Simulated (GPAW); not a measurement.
```xyz
3
Lattice="4.205 0.000 0.000 -2.103 3.642 0.000 0.000 0.000 19.270" Properties=species:S:1:pos:R:3 subject="Screening of a field by 1T-CdBrI monolayer" method="GPAW, PAW setups; slab in vacuum (and 2 further levels or steps)" program="GPAW 26.7.0" settings_of_one_run="mode pw, cutoff 400 eV, PBE, k mesh (9, 9), fermi-dirac smearing, smearing width 0.05 eV, nbands 160, dipole on, probe 5.8 Å, vac 8 Å" cost="9 runs, 19 min in all on 1 thread of Arm Neoverse V1, shared host (the runs of this entry)" notes="The levels nearest the Fermi level on the mesh lie 2.56 eV apart, so the slab is gapped there: the smearing puts the Fermi level inside the gap, and from either face the ionisation energy is the work function plus 1.6 eV. Both are Kohn-Sham levels on the mesh, and semilocal gaps are too small, so the affinity tends to come out too large and the ionisation energy too small. The relaxation of atoms and cell ran in a fully periodic cell without the dipole layer, so the atoms of this polar layer felt a small spurious field. The layer’s cell and atoms come from the relaxation; spin-orbit coupling and temperature are left out." work_function_upper_and_lower_face_fermi_level_placed_in_the_gap_by_the_smearing="5.056 and 4.742 eV" ionisation_energy_from_the_upper_face_highest_filled_level_on_the_mesh="6.62 eV" electron_affinity_from_the_upper_face_lowest_empty_kohn_sham_level_on_the_mesh="4.06 eV" dipole_along_the_normal="-0.0266 e Å" induced_dipole_per_field="0.421 e Å per V/Å" out_of_plane_polarisability_per_area_alpha_eps_0_a="4.97 Å"
I     2.103    1.214    8.000
Cd    0.000    0.000    9.760
Br    0.000    2.428   11.270
```

[Logs are printed without paths, hosts, clocks, repeated set-up lines and the standing remarks that a program may print on its own settings, such as how far it seeks lower states.]

[Hosts, paths, dates, database ids (printed as entryN), source tags and the programs' standing remarks are cut or masked in the printed files.]
